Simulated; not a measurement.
**Dielectric response of AlN (110) films**

How well do thin zincblende AlN (110) films screen a perpendicular field?

Calculated with an electronic-structure code; plane-wave DFT, PBEsol, built-in PAW.

### 1. The starting structure

The cell holds 10 atoms: 5 Al and 5 N. Its edges and angles: a = 3.097 Å, b = 4.380 Å, c = 24.194 Å, α = 90.0°, β = 90.0°, γ = 90.0°. It derives from AlN (zincblende AlN). Vacuum lies along c.

Structure file:

```xyz
10
Lattice="3.0971 0.0000 0.0000 0.0000 4.3800 0.0000 0.0000 0.0000 24.1943" Properties=species:S:1:pos:R:3
Al    1.5486    2.1900    9.0000
N     0.0000    3.2850    9.0000
Al    0.0000    0.0000   10.5486
N     1.5486    1.0950   10.5486
Al    1.5486    2.1900   12.0971
N     0.0000    3.2850   12.0971
Al    0.0000    0.0000   13.6457
N     1.5486    1.0950   13.6457
Al    1.5486    2.1900   15.1943
N     0.0000    3.2850   15.1943
```

### 2. Relaxing the film, 10 atoms, units 5

The structure is relaxed first, because levels and dipoles at a surface follow the positions of the outer atoms.

input.yaml reads:

```yaml
crystal:
  lattice:
    - [3.0971277, 0.0, 0.0]
    - [0.0, 4.38, 0.0]
    - [0.0, 0.0, 24.1942554032]
  atoms:
    - { symbol: Al, position: [0.5, 0.5, 0.3719891292] }
    - { symbol: "N", position: [0.0, 0.75, 0.3719891292] }
    - { symbol: Al, position: [0.0, 0.0, 0.4359945646] }
    - { symbol: "N", position: [0.5, 0.25, 0.4359945646] }
    - { symbol: Al, position: [0.5, 0.5, 0.5] }
    - { symbol: "N", position: [0.0, 0.75, 0.5] }
    - { symbol: Al, position: [0.0, 0.0, 0.5640054354] }
    - { symbol: "N", position: [0.5, 0.25, 0.5640054354] }
    - { symbol: Al, position: [0.5, 0.5, 0.6280108708] }
    - { symbol: "N", position: [0.0, 0.75, 0.6280108708] }
kpoints:
  mp_grid: { grid: [8, 6, 1] }
hamiltonian:
  xc: pbesol
scf:
  occupations: { method: fixed }
  convergence: { dr2_threshold: 1.0e-09 }
efield:
  axis: 3
  dipole_correction: true
  ramp_position: 0.97
  ramp_width: 0.06
relax:
  f_tol: 0.003
  max_steps: 100
output:
  write_potential: true
  write_density: true
  volumetric_format: npy
```

Run with:

```sh
$ dft run input.yaml --threads 4 --pin off --max-ram 16384MiB --backend cpu --events-out ev --progress --plain --runs-dir out
```

Numbers of over 12 decimals in the logs are rounded to 6 here.

The log of the run:

```text
Engine: dft, aarch64-unknown-linux-gnu
Pseudopotentials: kind: paw
Pseudopotential: Al, paw, valence charge 3, recommended cutoff 420 eV (normal), Al.paw
Pseudopotential: N, paw, valence charge 5, recommended cutoff 420 eV (normal), N.paw
Functional definition: PBEsol
  exchange = pbesol_x
  correlation = pbesol_c
Crystal: 10 atoms, lattice volume = 328.205 Å³
Basis set: ecut = 420 eV, 6393 PW (Γ), exchange–correlation on 48×60×324 points (8 copies of the dense FFT grid, shifted against one another)
Bands: 30, of which v1, the nominal top of the filled ones, is band 20 counted from 1 (19 counted from 0)
Symmetry: 2 space group operations
k-points: 20 of 48 (time reversal used)
Non-local potential: Al, projectors of the file, l = 0: 2, l = 1: 2, l = 2: 1
Non-local potential: N, projectors of the file, l = 0: 2, l = 1: 2, l = 2: 1
PAW form: soft (Blöchl's): semilocal exchange-correlation on the pseudo side does not see the compensation charge
PAW frozen core: Al, regenerated for the run's functional, and the local potential with it (the file was generated under x = pbe(κ = 0.804, μ = 0.219515), c = pbe(β = 0.066725))
PAW frozen core: N, regenerated for the run's functional, and the local potential with it (the file was generated under x = pbe(κ = 0.804, μ = 0.219515), c = pbe(β = 0.066725))
PAW one-centre angular grid: Al, 110 points (default); XC on 64 Gauss nodes
PAW one-centre angular grid: N, 110 points (default); XC on 64 Gauss nodes
Initial density: superposition of atomic densities (neutral atoms: chi_scale 0, normalization atom), corrected by the library's trained network
Initial wavefunctions: pseudopotential atomic-orbital guess
Functional: x = pbesol(κ = 0.804, μ = 0.123457), c = pbesol(β = 0.046)
SCF iter   1: F=—  HF=-4524.542034 eV  |F-HF|=—  |Δ(HF+E_count)|=         —  Δρ=6.14e-3  dr2=1.20e-1  ethr=1.77e-3  p=0.000 e·Å  D=9.69e-14 V/Å  ΔV_dip=-0.00 eV  dr2_dipole=2.25e-8  V_vac-E_F(+/−)=4.74/4.74 eV  ⟨swp⟩=6.0  Hψ=2888  notcnv=0  defer=159
efield: sawtooth ramp at fractional position 0.9700 (set: `efield.ramp_position`, or a place that a band, a saddle search or an elastic batch's reference lends), width 0.0600; the density the first Hamiltonian is built on has a dipole p = 0.000 e·Å; the dipole correction subtracts the counter field D = 9.69e-14 V/Å, which shifts the + side's vacuum level by -0.00 eV against the − side's; the planar-averaged density in the ramp window peaks in size at 6.4e-6 e/Å³
preconditioner: auto → Resta (q_TF=auto, 1.921 Å⁻¹)  ε∞=2.5  [insulator: Δε(μ)=1.053 eV  Ē_g=10.700 eV  n_scr=32 (ndim 8)  ℏωp=13.0 eV  f_vac=0.588  ε∞_Penn≈2.5  vacuum switching on, ρ_ref=8.3e-3 e/Å³]
SCF iter   2: F=—  HF=-4524.514302 eV  |F-HF|=—  |Δ(HF+E_count)|=   2.77e-2  Δρ=2.04e-3  dr2=1.35e-2  ethr=3.00e-4  p=0.000 e·Å  D=3.11e-5 V/Å  ΔV_dip=-0.00 eV  dr2_dipole=3.57e-8  V_vac-E_F(+/−)=4.91/4.91 eV  ⟨swp⟩=2.0  Hψ=1097  notcnv=0  defer=160
density mixer auto → msr1: gapped (density of states about μ 0.18 of a free-electron gas's, 32 screened modes)
SCF iter   3: F=—  HF=-4524.512256 eV  |F-HF|=—  |Δ(HF+E_count)|=   2.05e-3  Δρ=8.49e-4  dr2=1.53e-3  ethr=3.36e-5  p=-0.000 e·Å  D=-4.36e-7 V/Å  ΔV_dip=0.00 eV  dr2_dipole=5.38e-12  V_vac-E_F(+/−)=4.83/4.83 eV  ⟨swp⟩=2.0  Hψ=916  notcnv=0  defer=160
SCF iter   4: F=—  HF=-4524.512505 eV  |F-HF|=—  |Δ(HF+E_count)|=   2.48e-4  Δρ=3.62e-4  dr2=4.45e-4  ethr=3.82e-6  p=-0.000 e·Å  D=-9.10e-7 V/Å  ΔV_dip=0.00 eV  dr2_dipole=2.01e-11  V_vac-E_F(+/−)=4.85/4.85 eV  ⟨swp⟩=2.0  Hψ=942  notcnv=0  defer=160
SCF iter   5: F=—  HF=-4524.512552 eV  |F-HF|=—  |Δ(HF+E_count)|=   4.77e-5  Δρ=9.60e-5  dr2=2.91e-5  ethr=1.11e-6  p=0.000 e·Å  D=9.82e-7 V/Å  ΔV_dip=-0.00 eV  dr2_dipole=6.37e-12  V_vac-E_F(+/−)=4.85/4.85 eV  ⟨swp⟩=2.4  Hψ=955  notcnv=0  defer=159
SCF iter   6: F=—  HF=-4524.512573 eV  |F-HF|=—  |Δ(HF+E_count)|=   2.09e-5  Δρ=2.69e-5  dr2=1.92e-6  ethr=7.27e-8  p=0.000 e·Å  D=7.06e-7 V/Å  ΔV_dip=-0.00 eV  dr2_dipole=3.51e-12  V_vac-E_F(+/−)=4.85/4.85 eV  ⟨swp⟩=2.2  Hψ=874  notcnv=0  defer=153
SCF iter   7: F=—  HF=-4524.512646 eV  |F-HF|=—  |Δ(HF+E_count)|=   7.25e-5  Δρ=8.27e-6  dr2=2.35e-7  ethr=4.80e-9  p=-0.000 e·Å  D=-6.53e-7 V/Å  ΔV_dip=0.00 eV  dr2_dipole=1.96e-11  V_vac-E_F(+/−)=4.85/4.85 eV  ⟨swp⟩=2.0  Hψ=942  notcnv=0  defer=142
SCF iter   8: F=—  HF=-4524.512646 eV  |F-HF|=—  |Δ(HF+E_count)|=   4.01e-8  Δρ=3.01e-6  dr2=3.67e-8  ethr=5.87e-10  p=0.000 e·Å  D=2.94e-7 V/Å  ΔV_dip=-0.00 eV  dr2_dipole=4.41e-13  V_vac-E_F(+/−)=4.85/4.85 eV  ⟨swp⟩=2.0  Hψ=930  notcnv=0  defer=142
SCF iter   9: F=—  HF=-4524.512646 eV  |F-HF|=—  |Δ(HF+E_count)|=   1.40e-8  Δρ=6.16e-7  dr2=1.58e-9  ethr=9.17e-11  p=0.000 e·Å  D=3.41e-7 V/Å  ΔV_dip=-0.00 eV  dr2_dipole=1.01e-12  V_vac-E_F(+/−)=4.85/4.85 eV  ⟨swp⟩=2.0  Hψ=903  notcnv=0  defer=142
SCF iter  10: F=-4524.512646 eV  HF=-4524.512646 eV  |F-HF|=8.19e-12  |Δ(HF+E_count)|=   2.23e-9  Δρ=1.54e-7  dr2=1.25e-10  ethr=2.50e-12  p=-0.000 e·Å  D=-1.61e-7 V/Å  ΔV_dip=0.00 eV  dr2_dipole=6.67e-13  V_vac-E_F(+/−)=4.85/4.85 eV  ⟨swp⟩=8.2  Hψ=3330  notcnv=0
SCF 1 converged in 10 iterations: F = -4524.512646 eV  dr2 = 1.25e-10
  greatest PAW one-centre occupation: 0.789 electrons in one spin orbital (limit 2), on the N atom at site 9 (counted from 0), in its partial waves of l = 0
relax step   1: F+E_penalty+E_count = -4524.51264589 eV  Δ(F+E_penalty+E_count) = +0.000e0 eV  max|allowed force component| = 2.547e0 eV/Å  Δτ_max = 0.0000 Å  (10 SCF iters, accepted)
Initial density: handed on by an earlier stage of this run
Initial wavefunctions: those handed on with the density
iter 1 solved again at ethr=6.10e-4 eV; its pass at ethr=3.10e-3 eV (dr2=2.44e-1 eV) is discarded
SCF iter   1: F=—  HF=-4525.246044 eV  |F-HF|=—  |Δ(HF+E_count)|=         —  Δρ=6.94e-3  dr2=2.44e-1  ethr=6.10e-4  p=-0.000 e·Å  D=-1.61e-7 V/Å  ΔV_dip=0.00 eV  dr2_dipole=1.68e-12  V_vac-E_F(+/−)=5.27/5.27 eV  ⟨swp⟩=1.0  Hψ=2875  notcnv=0  defer=155
efield: sawtooth ramp at fractional position 0.9700 (set: `efield.ramp_position`, or a place that a band, a saddle search or an elastic batch's reference lends), width 0.0600; the density the first Hamiltonian is built on has a dipole p = -0.000 e·Å; the dipole correction subtracts the counter field D = -1.61e-7 V/Å, which shifts the + side's vacuum level by +0.00 eV against the − side's; the planar-averaged density in the ramp window peaks in size at 9.1e-8 e/Å³
[...]
relax step   3: F+E_penalty+E_count = -4525.43345064 eV  Δ(F+E_penalty+E_count) = -2.155e-1 eV  max|allowed force component| = 3.498e-1 eV/Å  Δτ_max = 0.0684 Å  (10 SCF iters, accepted)
[...]
relax step   4: F+E_penalty+E_count = -4525.45066657 eV  Δ(F+E_penalty+E_count) = -1.722e-2 eV  max|allowed force component| = 1.741e-1 eV/Å  Δτ_max = 0.0288 Å  (10 SCF iters, accepted)
[...]
relax step   5: F+E_penalty+E_count = -4525.45473691 eV  Δ(F+E_penalty+E_count) = -4.070e-3 eV  max|allowed force component| = 2.436e-2 eV/Å  Δτ_max = 0.0136 Å  (9 SCF iters, accepted)
SCF iter   1: F=—  HF=-4525.454734 eV  |F-HF|=—  |Δ(HF+E_count)|=         —  Δρ=1.10e-4  dr2=3.77e-5  ethr=9.96e-7  p=-0.000 e·Å  D=-3.49e-7 V/Å  ΔV_dip=0.00 eV  dr2_dipole=1.02e-11  V_vac-E_F(+/−)=5.53/5.53 eV  ⟨swp⟩=2.0  Hψ=1357  notcnv=0  defer=160
efield: sawtooth ramp at fractional position 0.9700 (set: `efield.ramp_position`, or a place that a band, a saddle search or an elastic batch's reference lends), width 0.0600; the density the first Hamiltonian is built on has a dipole p = -0.000 e·Å; the dipole correction subtracts the counter field D = -3.49e-7 V/Å, which shifts the + side's vacuum level by +0.00 eV against the − side's; the planar-averaged density in the ramp window peaks in size at 7.0e-8 e/Å³
preconditioner: auto → Resta (q_TF=auto, 1.921 Å⁻¹)  ε∞=2.3  [insulator: Δε(μ)=2.323 eV  Ē_g=11.389 eV  n_scr=32 (ndim 8)  ℏωp=13.0 eV  f_vac=0.606  ε∞_Penn≈2.3  vacuum switching on, ρ_ref=9.4e-3 e/Å³]
SCF iter   2: F=—  HF=-4525.454726 eV  |F-HF|=—  |Δ(HF+E_count)|=   8.13e-6  Δρ=4.55e-5  dr2=8.71e-6  ethr=9.41e-8  p=0.000 e·Å  D=4.01e-7 V/Å  ΔV_dip=-0.00 eV  dr2_dipole=6.20e-14  V_vac-E_F(+/−)=5.53/5.53 eV  ⟨swp⟩=2.5  Hψ=1221  notcnv=0  defer=86  κ⁻¹=1.0e0(r=1)
density mixer auto → broyden: gapped, where msr1 would fit the directions that read negative (density of states about μ 0.02 of a free-electron gas's, 32 screened modes)
SCF iter   3: F=—  HF=-4525.454725 eV  |F-HF|=—  |Δ(HF+E_count)|=   1.15e-6  Δρ=2.90e-5  dr2=2.33e-6  ethr=2.18e-8  p=0.000 e·Å  D=3.47e-7 V/Å  ΔV_dip=-0.00 eV  dr2_dipole=3.55e-14  V_vac-E_F(+/−)=5.52/5.52 eV  ⟨swp⟩=2.6  Hψ=802  notcnv=0  defer=77  κ⁻¹=8.5e-2(r=2)
SCF iter   4: F=—  HF=-4525.454794 eV  |F-HF|=—  |Δ(HF+E_count)|=   6.93e-5  Δρ=6.47e-6  dr2=1.10e-7  ethr=5.81e-9  p=0.000 e·Å  D=2.71e-7 V/Å  ΔV_dip=-0.00 eV  dr2_dipole=6.64e-14  V_vac-E_F(+/−)=5.52/5.52 eV  ⟨swp⟩=2.5  Hψ=853  notcnv=0  defer=79  κ⁻¹=6.7e-3(r=3)
SCF iter   5: F=—  HF=-4525.454794 eV  |F-HF|=—  |Δ(HF+E_count)|=   6.59e-9  Δρ=2.19e-6  dr2=1.64e-8  ethr=2.76e-10  p=0.000 e·Å  D=3.41e-7 V/Å  ΔV_dip=-0.00 eV  dr2_dipole=1.87e-15  V_vac-E_F(+/−)=5.52/5.52 eV  ⟨swp⟩=2.4  Hψ=927  notcnv=0  defer=79  κ⁻¹=1.3e-3(r=4)
SCF iter   6: F=—  HF=-4525.454794 eV  |F-HF|=—  |Δ(HF+E_count)|=   5.92e-9  Δρ=7.37e-7  dr2=1.58e-9  ethr=4.10e-11  p=0.000 e·Å  D=3.39e-7 V/Å  ΔV_dip=-0.00 eV  dr2_dipole=1.06e-16  V_vac-E_F(+/−)=5.52/5.52 eV  ⟨swp⟩=2.4  Hψ=851  notcnv=0  defer=79  κ⁻¹=6.0e-5(r=5)
SCF iter   7: F=-4525.454794 eV  HF=-4525.454794 eV  |F-HF|=3.31e-10  |Δ(HF+E_count)|=   1.53e-9  Δρ=3.14e-7  dr2=3.26e-10  ethr=2.50e-12  p=0.000 e·Å  D=3.42e-7 V/Å  ΔV_dip=-0.00 eV  dr2_dipole=6.78e-13  V_vac-E_F(+/−)=5.52/5.52 eV  ⟨swp⟩=8.0  Hψ=3274  notcnv=0
SCF 6 converged in 7 iterations: F = -4525.454794 eV  dr2 = 3.26e-10
relax step   6: F+E_penalty+E_count = -4525.45479425 eV  Δ(F+E_penalty+E_count) = -5.734e-5 eV  max|allowed force component| = 1.338e-3 eV/Å  Δτ_max = 0.0014 Å  (7 SCF iters, accepted)
NSCF: frozen V_eff on 20 k-points
the band table was solved once a step of the walk had ended and its energy, with any forces and stress, was formed, with the checks that follow a solve (4891 applications of the Hamiltonian). They found nothing against the state; the energy, forces and stress were not computed again (output.eigenvalues in the input reference)
WARN: The output density's exchange-correlation potential varies sharply where the density is thin. Do not read a vacuum level from v_tot or v_xc, or from such a field of the output density. On a cell that repeats whose density bears no net charge and no dipole along the vacuum's axis use v_es (v_loc + v_h of the components); under efield.dipole_correction with no amplitude use v_es + v_field, which holds any externa [...]
SCF converged after 7 iterations
Stability not checked: this state was not tested for a lower state beside it, because the mixer in use, unlike msr1, does not test its closes by its own steps (another_mixer; see scf.mixing.algorithm and scf.lower_state_search)
Free energy (F): -4525.454794 eV
Harris-Foulkes:  -4525.454794 eV  (|F-HF|=3.31e-10)
Internal energy: -4525.454794 eV  (E = F + TS)
E sigma→0 (E₀):  -4525.454794 eV
Fermi energy:    -1.369148 eV
Dipole field:    D = -0.000001 V/Å  (p = -0.000001 e·Å, saw-weighted, corrected)
Work function:   Φ+ = 5.5228 eV   Φ− = 5.5229 eV
Levels:          The Fermi level and band energies are counted from a zero that moves with the ramp; work functions are not
--- Per-component energies (eV) ---
  E_band       = -271.915905
  E_kinetic    = 786.568781
  E_local      = -21417.764527  (includes V_loc(G=0)·N_el)
  E_nonlocal   = 280.036390
  E_hartree    = 10363.942619
  E_xc         = -499.871576
  E_vxc        = -532.384030  (∫ρ·V_xc dr)
  E_paw        = -2888.548195  (= ΣΔE_a)
  E_vpaw       = -116.257288  (= ΣTr[D̂ρ^β])
  E_aug_tail   = 0.000461  (compensation charges beyond the density's cutoff)
  E_efield     = 0.000000  (sawtooth field / dipole correction)
  E_vefield    = 0.000000  (∫n·V_field dr)
  E_ewald      = 8849.945064
  E_core_change = 0.236189  (= ΣΔE_core)
  E_smearing   = -0.000000  (= −TS)
  E_closure    = -0.000000  (closes the sum)
  Σ components = -4525.454794   (vs F -4525.454794, Δ=0.00e0)
--- Forces (eV/Å), atoms counted from 1 ---
  atom   1  Al    -0.00000000     0.00049700    -0.00048942
  atom   2  N     -0.00000000    -0.00133693    -0.00129543
  atom   3  Al    -0.00000000     0.00091131     0.00083453
  atom   4  N     -0.00000000     0.00005397     0.00037475
  atom   5  Al    -0.00000000    -0.00117945    -0.00000629
  atom   6  N     -0.00000000     0.00093528     0.00000703
  atom   7  Al    -0.00000000     0.00090904    -0.00084387
  atom   8  N     -0.00000000     0.00005350    -0.00036507
  atom   9  Al    -0.00000000     0.00049658     0.00048547
  atom  10  N     -0.00000000    -0.00133773     0.00129921
  max |Σ_I F_I| component: 2.58e-6 eV/Å
--- Band table (eV; the first three rows and the last of 20) ---
  k-point 0: bands = [... 16 lower, -2.2631, -2.1030, -1.9011, -1.8464, 0.9543, 1.7715, 1.8349, 3.5340, ... 6 higher]
  k-point 1: bands = [... 16 lower, -2.3270, -2.2235, -2.2004, -1.7456, 1.4466, 1.9170, 2.1704, 3.7868, ... 6 higher]
  k-point 2: bands = [... 16 lower, -2.5002, -2.4569, -2.0675, -1.7522, 2.0463, 2.2621, 3.0846, 4.3400, ... 6 higher]
  k-point 19: bands = [... 16 lower, -2.9279, -2.8868, -1.7670, -1.3691, 2.5892, 2.7658, 4.1005, 4.7063, ... 6 higher]
--- Relaxed structure (6 steps of the walk, 6 accepted, 0 SCFs on fresh bases) ---
  F+E_penalty+E_count = -4525.45479425 eV   max|allowed force component| = 1.338e-3 eV/Å
  atoms:
    - { symbol: Al, position: [0.5, 0.536436, 0.380252] }
    - { symbol: N, position: [-1.8213125946684048e-18, 0.735561, 0.372503] }
    - { symbol: Al, position: [-2.583496531032519e-18, -0.00683412, 0.434253] }
    - { symbol: N, position: [0.5, 0.239806, 0.435644] }
    - { symbol: Al, position: [0.5, 0.494332, 0.500000] }
    - { symbol: N, position: [-6.703900990822497e-19, 0.745730, 0.500000] }
    - { symbol: Al, position: [4.374640136862444e-19, -0.0068341, 0.565747] }
    - { symbol: N, position: [0.5, 0.239806, 0.564356] }
    - { symbol: Al, position: [0.5, 0.536436, 0.619748] }
    - { symbol: N, position: [-2.7128041904548654e-18, 0.735561, 0.627497] }
```

Run time: 25 s. Hardware: 4 threads of Arm Neoverse V1, shared host; peak memory 0.65 GiB.

Relaxation path:

| step | energy less that of the first step (eV) | largest force component (eV/Å) |
| --- | --- | --- |
| 1 | 0.0000 | 2.5474 |
| 2 | -0.7053 | 1.4193 |
| 3 | -0.9208 | 0.3498 |
| 4 | -0.9380 | 0.1741 |
| 5 | -0.9421 | 0.0244 |
| 6 | -0.9421 | 0.0013 |

The run keeps the 2 symmetry operations that it works with, so distortions that break them were not tested.

The atoms that moved most (Å):

| atom | dx | dy | dz | length |
| --- | --- | --- | --- | --- |
| Al1 | 0.000 | 0.160 | 0.200 | 0.256 |
| Al9 | 0.000 | 0.160 | -0.200 | 0.256 |
| N10 | 0.000 | -0.063 | -0.012 | 0.064 |
| N2 | 0.000 | -0.063 | 0.012 | 0.064 |
| Al7 | 0.000 | -0.030 | 0.042 | 0.052 |
| Al3 | 0.000 | -0.030 | -0.042 | 0.052 |
| N4 | 0.000 | -0.045 | -0.008 | 0.045 |
| N8 | 0.000 | -0.045 | 0.008 | 0.045 |

The relaxed structure:

```xyz
10
Lattice="3.0971 0.0000 0.0000 0.0000 4.3800 0.0000 0.0000 0.0000 24.1943" Properties=species:S:1:pos:R:3
Al    1.5486    2.3496    9.1999
N     0.0000    3.2218    9.0124
Al    0.0000   -0.0299   10.5064
N     1.5486    1.0503   10.5401
Al    1.5486    2.1652   12.0971
N     0.0000    3.2663   12.0971
Al    0.0000   -0.0299   13.6878
N     1.5486    1.0503   13.6542
Al    1.5486    2.3496   14.9943
N     0.0000    3.2218   15.1818
```

Numbers from this step:

| Quantity | Value |
| --- | --- |
| gap on the k-mesh | 2.323 eV |
| dipole along the normal | -9.49e-7 e·Å |
| ionisation energy, upper face | 5.523 eV |
| electron affinity, upper face | 3.199 eV |

Running mean over 1.549 Å of the planar mean; the ramp of the sawtooth is left out. The electron's electrostatic potential energy less the highest filled level by z:

| z (Å) | electron's electrostatic potential energy less the highest filled level (eV) |
| --- | --- |
| 3.0 | 5.52 |
| 3.5 | 5.52 |
| 4.0 | 5.52 |
| 4.5 | 5.52 |
| 5.0 | 5.52 |
| 5.5 | 5.52 |
| 6.0 | 5.51 |
| 6.5 | 5.49 |
| 7.0 | 5.37 |
| 7.5 | 4.87 |
| 8.0 | 2.83 |
| 8.5 | -0.602 |
| 9.0 | -3.18 |
| 9.5 | -4.54 |
| 10.0 | -4.88 |
| 10.5 | -4.68 |
| 11.0 | -4.20 |
| 11.5 | -4.05 |
| 12.0 | -4.04 |
| 12.5 | -4.04 |
| 13.0 | -4.12 |
| 13.5 | -4.46 |
| 14.0 | -4.87 |
| 14.5 | -4.74 |
| 15.0 | -3.87 |
| 15.5 | -1.75 |
| 16.0 | 1.52 |
| 16.5 | 4.34 |
| 17.0 | 5.26 |
| 17.5 | 5.46 |
| 18.0 | 5.51 |
| 18.5 | 5.52 |
| 19.0 | 5.52 |
| 19.5 | 5.52 |
| 20.0 | 5.52 |
| 20.5 | 5.52 |
| 21.0 | 5.52 |

The relaxation took 6 steps and lowered the energy by 0.94 eV; the largest force on the free atoms ends at 0.0013 eV/Å.

The gap is 2.32 eV, with the valence edge 5.52 eV and the conduction edge 3.20 eV under the upper vacuum level.

(Part 1 of 7 ends here.)

[Logs are printed without paths, hosts, clocks, repeated set-up lines and the standing remarks that a program may print on its own settings, such as how far it seeks lower states.]

[Hosts, paths, dates, database ids (printed as entryN), source tags and the programs' standing remarks are cut or masked in the printed files.]

[Maps of the electrostatic potential energy from the program leave out the sawtooth potential of an applied field or a dipole correction, so their vacuum need not be flat; planar profiles and work functions include it.]
